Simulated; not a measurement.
# The perfect Rh wire of staggered 5-rings

Aim: is the Rh wire of staggered 5-rings a metal or a semiconductor?

Calculated with an electronic-structure code; DFT PBE, plane waves, PAW; relaxation of a wire's period, in the first sound run; inputs show where later runs differ.

Most raw output is cut from this account.

In doubt: warnings of the run leave room for a lower electronic state (step 8), so energies may not be the lowest and differences between runs may mislead.

## Step 1: Starting point

The cell holds 10 atoms: 10 Rh. Its edges and angles: a = 11.315 Å, b = 11.094 Å, c = 4.441 Å, α = 90.0°, β = 90.0°, γ = 90.0°. Vacuum lies along a and b. The structure's axis is c.

## Step 2: The relaxed wire

Band widths follow the bond lengths, so the wire is relaxed first. The atoms and the third cell vector are free; the box across stays fixed as vacuum. Moments are seeded so that a magnetic state can form if it lies lower. A Fermi-Dirac smearing is set since the result may be a metal. The pressure printed is a third of the stress's trace over the whole box, vacuum included; only the stress along the axis is relaxed.

input.yaml

```yaml
crystal:
  lattice:
    - [11.315, 0.0, 0.0]
    - [0.0, 11.094, 0.0]
    - [0.0, 0.0, 4.441479114]
  atoms:
    - { symbol: Rh, position: [0.33859278, 0.619632465, 0.0], spin: 0.8 }
    - { symbol: Rh, position: [0.33859278, 0.380399132, 0.0], spin: 0.8 }
    - { symbol: Rh, position: [0.561673285, 0.69355963, 0.0], spin: 0.8 }
    - { symbol: Rh, position: [0.561673285, 0.306471967, 0.0], spin: 0.8 }
    - { symbol: Rh, position: [0.699544619, 0.500015799, 0.0], spin: 0.8 }
    - { symbol: Rh, position: [0.30048608, 0.500015799, 0.5], spin: 0.8 }
    - { symbol: Rh, position: [0.438357415, 0.69355963, 0.5], spin: 0.8 }
    - { symbol: Rh, position: [0.438357415, 0.306471967, 0.5], spin: 0.8 }
    - { symbol: Rh, position: [0.66143792, 0.619632465, 0.5], spin: 0.8 }
    - { symbol: Rh, position: [0.66143792, 0.380399132, 0.5], spin: 0.8 }
magnetization:
  spin_polarized: true
kpoints:
  mp_grid: { grid: [1, 1, 19] }
scf:
  occupations: { method: fermi_dirac, width: 0.05 }
hamiltonian:
  xc: pbe
relax:
  cell: { fix: [a, b, alpha, beta, gamma] }
  max_steps: 60
```

Command:

```bash
> dft run input.yaml --threads 8 --pin off --max-ram 16384MiB --backend cpu --events-out ev --progress --plain --runs-dir out
```

The job ended after 93 s (8 threads of Arm Neoverse V1, shared host; peak memory 2.7 GiB).

Relaxation path:

```csv
step,energy less that of the first step (eV),largest force component (eV/Å),pressure (GPa),volume (Å³)
1,0.0000,1.2881,-3.58,557.53
2,-0.6904,0.9471,2.78,555.31
3,-0.9539,0.2682,-0.63,558.60
4,-0.9828,0.0094,0.00,559.55
5*,-0.9832,0.0094,0.00,559.55
```

Relaxation steps marked * repeat the geometry before them on a plane-wave basis chosen anew for their cell, so energy and pressure can jump there.

Forces are held to the 8 operations that the run works with; a distortion that breaks them can't arise in this run.

| cell as run | before | after | change |
| --- | --- | --- | --- |
| c (Å) | 4.441 | 4.458 | +0.4 % |

The atoms that moved most (Å, along periodic axes as changes of fractional coordinates times the final cell, across vacuum about the mean position):

```csv
atom,dx,dy,dz,length
Rh4,-0.043,0.132,0.000,0.139
Rh8,0.043,0.132,0.000,0.139
Rh3,-0.043,-0.132,0.000,0.139
Rh7,0.043,-0.132,0.000,0.139
Rh6,0.137,0.000,0.000,0.137
Rh5,-0.137,0.000,0.000,0.137
Rh10,-0.109,0.080,0.000,0.135
Rh9,-0.109,-0.080,0.000,0.135
```

This step gave:

```yaml
energy_at_zero_smearing: -64013.3324 eV
cell_length_along_the_wire: 4.458 Å
```

The cell's length comes to 4.458 Å with no moment.

## Step 3: Bands of the perfect wire

This step: DFT PBE, plane waves, PAW; channels and complex bands of a perfect wire.

At the relaxed period the Bloch states of the perfect wire are found at each energy: those that move forward count the open channels, and those that decay describe how a disturbance dies away inside the wire itself. An energy step of 0.035 eV is under the 0.039 eV that the program asks for its thermal average at 300 K.

input.yaml

```yaml
crystal:
  lattice:
    - [11.315, 0.0, 0.0]
    - [0.0, 11.094, 0.0]
    - [0.0, 0.0, 4.4575635503]
  atoms:
    - { symbol: Rh, position: [0.348206357, 0.612417859, 0.0] }
    - { symbol: Rh, position: [0.348206357, 0.387613738, 0.0] }
    - { symbol: Rh, position: [0.557843518, 0.681694206, 0.0] }
    - { symbol: Rh, position: [0.557843518, 0.318337391, 0.0] }
    - { symbol: Rh, position: [0.68743717, 0.500015799, 0.0] }
    - { symbol: Rh, position: [0.312593529, 0.500015799, 0.5] }
    - { symbol: Rh, position: [0.442187182, 0.681694206, 0.5] }
    - { symbol: Rh, position: [0.442187182, 0.318337391, 0.5] }
    - { symbol: Rh, position: [0.651824342, 0.612417859, 0.5] }
    - { symbol: Rh, position: [0.651824342, 0.387613738, 0.5] }
kpoints:
  mp_grid: { grid: [1, 1, 18] }
  band_path: { path: ["Γ", Z], npoints: 50 }
scf:
  occupations: { method: fermi_dirac, width: 0.05 }
hamiltonian:
  xc: pbe
output:
  transmission:
    e_range: [-2, 2]
    de: 0.035
    kmesh: [1, 1]
    reduced_basis: true
    leads: [[0, 0]]
  dos: { e_range: [-5, 4] }
  write_potential: true
  write_density: true
  volumetric_format: npy
  elf: true
```

It took 8.4 min on 8 threads; peak memory 3.9 GiB; 48 min of CPU time.

Numbers from this step:

```yaml
energy_at_zero_smearing: -64013.3313 eV
channels_at_the_energy_nearest_the_fermi_level_one_spin: 11
conductance_of_the_lead_as_this_run_defines_it: 10.78 G₀
band_gap: 0 eV
```

Open channels of the lead, one spin against energy, zero at the Fermi level:

```csv
energy (eV),"open channels of the lead, one spin"
-2.000,6
-1.790,5
-1.615,3
-1.405,7
-1.195,13
-0.985,13
-0.810,7
-0.600,7
-0.390,9
-0.215,7
-0.005,11
0.205,11
0.415,9
0.590,9
0.800,8
1.010,5
1.185,6
1.395,6
1.605,5
1.815,6
```

The slowest values at each energy, most degenerate partners merged, listed up to 1.5 1/Å. The Im kz of the slowest decaying states by energy, zero at the Fermi level:

| energy (eV) | decay 1 (Å⁻¹) | decay 2 (Å⁻¹) | decay 3 (Å⁻¹) | decay 4 (Å⁻¹) |
| --- | --- | --- | --- | --- |
| -2.0000 | 0.160 | 0.162 | 0.176 | 0.204 |
| -1.7550 | 0.160 | 0.165 | 0.179 | 0.179 |
| -1.5100 | 0.110 | 0.111 | 0.234 | 0.279 |
| -1.2650 | 0.0509 | 0.0515 | 0.202 | 0.297 |
| -0.9850 | 0.135 | 0.317 | 0.410 | 0.410 |
| -0.7400 | 0.126 | 0.128 | 0.140 | 0.141 |
| -0.4950 | 0.0710 | 0.0714 | 0.189 | 0.190 |
| -0.2500 | 0.0652 | 0.0670 | 0.0884 | 0.0889 |
| -0.0050 | 0.175 | 0.311 | 0.412 | 0.413 |
| 0.2400 | 0.146 | 0.358 | 0.364 | 0.365 |
| 0.4850 | 0.0420 | 0.059 | 0.389 | 0.402 |
| 0.7650 | 0.0362 | 0.305 | 0.306 | 0.348 |
| 1.0100 | 0.148 | 0.152 | 0.200 | 0.288 |
| 1.2550 | 0.229 | 0.244 | 0.247 | 0.434 |
| 1.5000 | 0.146 | 0.314 | 0.316 | 0.473 |
| 1.7450 | 0.165 | 0.369 | 0.369 | 0.504 |

The electronic bands at the labelled points (eV, zero at the Fermi level):

```csv
point,band 81,band 82,band 83,band 84,band 85,band 86,band 87,band 88
Γ,-0.33,-0.30,-0.22,-0.20,-0.20,-0.16,-0.16,-0.10
halfway,-0.32,-0.32,-0.16,0.02,0.03,0.22,0.23,0.25
Z,-0.21,-0.21,0.39,0.39,0.40,0.40,0.40,0.40
```

Electrostatic potential energy in the ca plane at fractional y = 0.318, with atoms of Rh within 0.2 Å of it. With pseudopotentials it is smooth inside the atoms' cores, unlike the true potential.

Values in eV, 24 rows by 14 columns, each cell a mean:
```
  7   7   7   7   7   7   7   7   7   7   7   7   7   7
  7   7   7   7   7   7   7   7   7   7   7   7   7   7
  7   7   7   7   7   7   7   7   7   7   7   7   7   7
  7   7   7   7   7   7   7   7   7   7   7   7   7   7
  7   7   7   7   6   6   6   6   6   6   6   7   7   7
  6   6   6   6   6   5   4   4   4   5   6   6   6   6
  6   6   6   5   4   1  -3  -4  -1   2   4   6   6   6
  3   3   4   4   1  -7 -20 -25 -15  -3   2   4   4   3
-21 -13  -3   1  -1 -10 -25 -30 -19  -5   0   0  -7 -17
-68 -58 -28  -4   0  -2  -7  -9  -5  -1   0 -11 -41 -64
-74 -71 -44  -8   1   1  -1  -2   0   1  -1 -19 -58 -74
-61 -49 -22  -3  -3 -12 -28 -32 -22  -7  -2  -8 -33 -56
-13  -8  -2  -1 -14 -48 -70 -72 -65 -33  -6   0  -4 -10
 -2   0   1  -1 -17 -57 -73 -74 -71 -40  -8   1   1  -1
-18 -11  -3   0  -5 -24 -46 -51 -39 -15  -2   0  -6 -15
-32 -21  -6   1   2   0  -4  -6  -3   1   2  -1 -11 -27
-15  -8  -1   3   5   5   5   4   5   5   4   2  -3 -11
  1   2   4   5   6   6   6   6   6   6   6   5   3   1
  5   5   6   6   6   7   7   7   7   7   6   6   6   5
  6   6   6   7   7   7   7   7   7   7   7   7   6   6
  7   7   7   7   7   7   7   7   7   7   7   7   7   7
  7   7   7   7   7   7   7   7   7   7   7   7   7   7
  7   7   7   7   7   7   7   7   7   7   7   7   7   7
  7   7   7   7   7   7   7   7   7   7   7   7   7   7
```
Columns run along c (4.5 Å; values clipped at the 3rd and 97th percentile), rows up along a (11.3 Å). Atoms in or near the plane, at fractional coordinates: Rh at (0.00, 0.56), Rh at (0.50, 0.44).

Valence density in the ca plane at fractional y = 0.318, with atoms of Rh within 0.2 Å of it. It is the smooth field of the valence electrons, not physical close to the nuclei.

Ten steps, logarithmic in the rise over the least value, from '_' (0 e/Å³) to '@' (13 e/Å³), each cell a mean:
```
____________________________
____________________________
____________________________
____________________________
____________________________
____________......__________
______....::----::::....____
........::--++++==--::......
++==--::::==++++++--::::--==
%%%%++--::----==--::::==**%%
@@@@**--::::------::--++##@@
%%##++----==****++==--==**%%
====----==##@@@@%%**------==
----::--==##@@@@%%**--::::--
++==--::--++####**==--::--==
**++--::::::------::::::==++
==--::................::--==
::......______________....::
____________________________
____________________________
____________________________
____________________________
____________________________
____________________________
```
Columns run along c (4.5 Å), rows up along a (11.3 Å). Atoms in or near the plane, at fractional coordinates: Rh at (0.00, 0.56), Rh at (0.50, 0.44).

ELF in the ca plane at fractional y = 0.318, with atoms of Rh within 0.2 Å of it. It is the smooth field of the valence electrons, not physical close to the nuclei.

Ten even steps from '0' (0.00) to '9' (0.78), each cell a mean:
```
00000000000000
00000000000000
00000000000000
00000000000000
00111111111110
11223322233211
12333333333322
12333445433322
44333355433334
98533334333368
99633333333489
87433456533358
43333799853334
33334799963333
54333577643334
54333222223345
44333222233334
33333211223333
22222111112222
11111000001111
00000000000000
00000000000000
00000000000000
00000000000000
```
Columns run along c (4.5 Å), rows up along a (11.3 Å). Atoms in or near the plane, at fractional coordinates: Rh at (0.00, 0.56), Rh at (0.50, 0.44).

By hand: the program gives 6.6564 × 10^14 S/m² over the cell's cross-section of 125.53 Å² = 1.255 × 10^-18 m², so one cell conducts 8.356 × 10^-4 S. Divided by G0 = 2e²/h = 7.748 × 10^-5 S this is 10.8 G0, a resistance of 1.20 kΩ.

At the computed energy nearest the Fermi level there are 11 channels a spin, and the thermal average gives 10.8 G₀.

## Step 4: Another level of theory, level LDA, cutoff 420 eV

This step: DFT LDA, plane waves, PAW; bands of a perfect wire at the PBE geometry.

The atoms stay at the PBE geometry and the functional changes. At fixed atoms LDA and the gradient-corrected functionals usually give like bands; this run checks that. Against the first PBE run of this kind, the mesh along the wire has 14 points against 18.

Edit input.yaml of step 3 so:

```diff
@@ -17,3 +17,3 @@
 kpoints:
-  mp_grid: { grid: [1, 1, 18] }
+  mp_grid: { grid: [1, 1, 14] }
   band_path: { path: ["Γ", Z], npoints: 50 }
@@ -22,14 +22,2 @@
 hamiltonian:
-  xc: pbe
-output:
-  transmission:
-    e_range: [-2, 2]
-    de: 0.035
-    kmesh: [1, 1]
-    reduced_basis: true
-    leads: [[0, 0]]
-  dos: { e_range: [-5, 4] }
-  write_potential: true
-  write_density: true
-  volumetric_format: npy
-  elf: true
+  xc: lda
```

Elapsed: 21 s, on 8 threads; peak memory 2.8 GiB; 2.6 min of CPU time.

This step gave:

| Property | Result |
| --- | --- |
| energy at zero smearing | -62766.9920 eV |

Electronic bands along the path, in eV, zero at the Fermi level:

| point | band 81 | band 82 | band 83 | band 84 | band 85 | band 86 | band 87 | band 88 |
| --- | --- | --- | --- | --- | --- | --- | --- | --- |
| Γ | -0.35 | -0.30 | -0.25 | -0.21 | -0.19 | -0.15 | -0.15 | -0.13 |
| halfway | -0.33 | -0.32 | -0.20 | 0.01 | 0.02 | 0.20 | 0.20 | 0.21 |
| Z | -0.20 | -0.20 | 0.35 | 0.35 | 0.36 | 0.36 | 0.36 | 0.36 |

Bands cross the Fermi level, as under PBE at the relaxed period.

## Step 5: Another level of theory, level PBEsol, cutoff 420 eV

This step: DFT PBEsol, plane waves, PAW; bands of a perfect wire at the PBE geometry.

Edit input.yaml of step 4 so:

```diff
@@ -22,2 +22,2 @@
 hamiltonian:
-  xc: lda
+  xc: pbesol
```

Elapsed: 20 s, on 8 threads; peak memory 2.8 GiB.

Bands cross the Fermi level, as under PBE at the relaxed period.

## Step 6: Levels at the same atoms, level r2SCAN, cutoff 500 eV

This step: DFT r2SCAN, plane waves, PAW; bands of a perfect wire at the PBE geometry.

The atoms stay at the PBE geometry and the functional changes. r2SCAN also reads the kinetic-energy density; it often gives larger moments and wider gaps than PBE, at a higher cost. Against the first PBE run of this kind, the cutoff is 500 eV against 420 and the mesh along the wire has 14 points against 18.

Edit input.yaml of step 5 so:

```diff
@@ -22,2 +22,2 @@
 hamiltonian:
-  xc: pbesol
+  xc: r2scan
```

The job ended after 34 s (8 threads; peak memory 4.2 GiB).

Bands cross the Fermi level, as under PBE at the relaxed period.

## Step 7: With spin-orbit coupling

This step: DFT PBE, plane waves, fully relativistic PAW; bands of a perfect wire with spin-orbit coupling.

Spin-orbit coupling mixes the spins and splits bands that cross or touch without it, so it can open or close channels. Fully relativistic datasets take the place of the scalar ones. Against the first PBE run of this kind, the mesh along the wire has 12 points against 18.

Edit input.yaml of step 6 so:

```diff
@@ -17,3 +17,3 @@
 kpoints:
-  mp_grid: { grid: [1, 1, 14] }
+  mp_grid: { grid: [1, 1, 12] }
   band_path: { path: ["Γ", Z], npoints: 50 }
@@ -22,2 +22,6 @@
 hamiltonian:
-  xc: r2scan
+  xc: pbe
+  pseudopotentials: { kind: paw_fr }
+magnetization:
+  noncollinear: true
+  spin_orbit: true
```

The job ended after 6.9 min (8 threads; peak memory 12 GiB).

This step gave:

| Quantity | Value |
| --- | --- |
| energy at zero smearing | -64031.5057 eV |

Electronic bands along the path, in eV, zero at the Fermi level:

| point | band 167 | band 168 | band 175 | band 176 | band 179 | band 180 | band 181 | band 182 |
| --- | --- | --- | --- | --- | --- | --- | --- | --- |
| Γ | -0.24 | -0.24 | -0.13 | -0.13 | -0.02 | -0.02 | -0.01 | -0.01 |
| halfway | -0.04 | -0.04 | 0.26 | 0.26 | 0.37 | 0.37 | 0.39 | 0.39 |
| Z | 0.32 | 0.32 | 0.43 | 0.43 | 0.80 | 0.80 | 0.82 | 0.82 |

Bands cross the Fermi level, as under PBE at the relaxed period, with no moment.

## Step 8: At a strained period, period over the relaxed period 0.94, k-mesh 1×1×15

This step: DFT PBE, plane waves, PAW; relaxation at a fixed period.

The period is set to 0.94 times the relaxed one and the atoms relax within it: strain changes bond lengths and angles, which shifts the bands against each other. Against the first PBE run of this kind, the mesh along the wire has 15 points against 18.

The cell differs from the one that the last finished run ended in (c 4.458 → 4.190 Å).

input.yaml

```yaml
crystal:
  lattice:
    - [11.315, 0.0, 0.0]
    - [0.0, 11.094, 0.0]
    - [0.0, 0.0, 4.1901097373]
  atoms:
    - { symbol: Rh, position: [0.348206357, 0.612417859, 0.0], spin: 0.8 }
    - { symbol: Rh, position: [0.348206357, 0.387613738, 0.0], spin: 0.8 }
    - { symbol: Rh, position: [0.557843518, 0.681694206, 0.0], spin: 0.8 }
    - { symbol: Rh, position: [0.557843518, 0.318337391, 0.0], spin: 0.8 }
    - { symbol: Rh, position: [0.68743717, 0.500015799, 0.0], spin: 0.8 }
    - { symbol: Rh, position: [0.312593529, 0.500015799, 0.5], spin: 0.8 }
    - { symbol: Rh, position: [0.442187182, 0.681694206, 0.5], spin: 0.8 }
    - { symbol: Rh, position: [0.442187182, 0.318337391, 0.5], spin: 0.8 }
    - { symbol: Rh, position: [0.651824342, 0.612417859, 0.5], spin: 0.8 }
    - { symbol: Rh, position: [0.651824342, 0.387613738, 0.5], spin: 0.8 }
magnetization:
  spin_polarized: true
kpoints:
  mp_grid: { grid: [1, 1, 15] }
  band_path: { path: ["Γ", Z], npoints: 50 }
scf:
  occupations: { method: fermi_dirac, width: 0.05 }
hamiltonian:
  xc: pbe
relax:
  max_steps: 40
  f_tol: 0.02
output:
  stress: true
```

Run time: 5.9 min. Hardware: 8 threads; peak memory 3.7 GiB; 44 min of CPU time.

[end of part 1 of 2]

[Logs are printed without paths, hosts, clocks, repeated set-up lines and the standing remarks that a program may print on its own settings, such as how far it seeks lower states.]

[Hosts, paths, dates, database ids (printed as entryN), source tags and the programs' standing remarks are cut or masked in the printed files.]
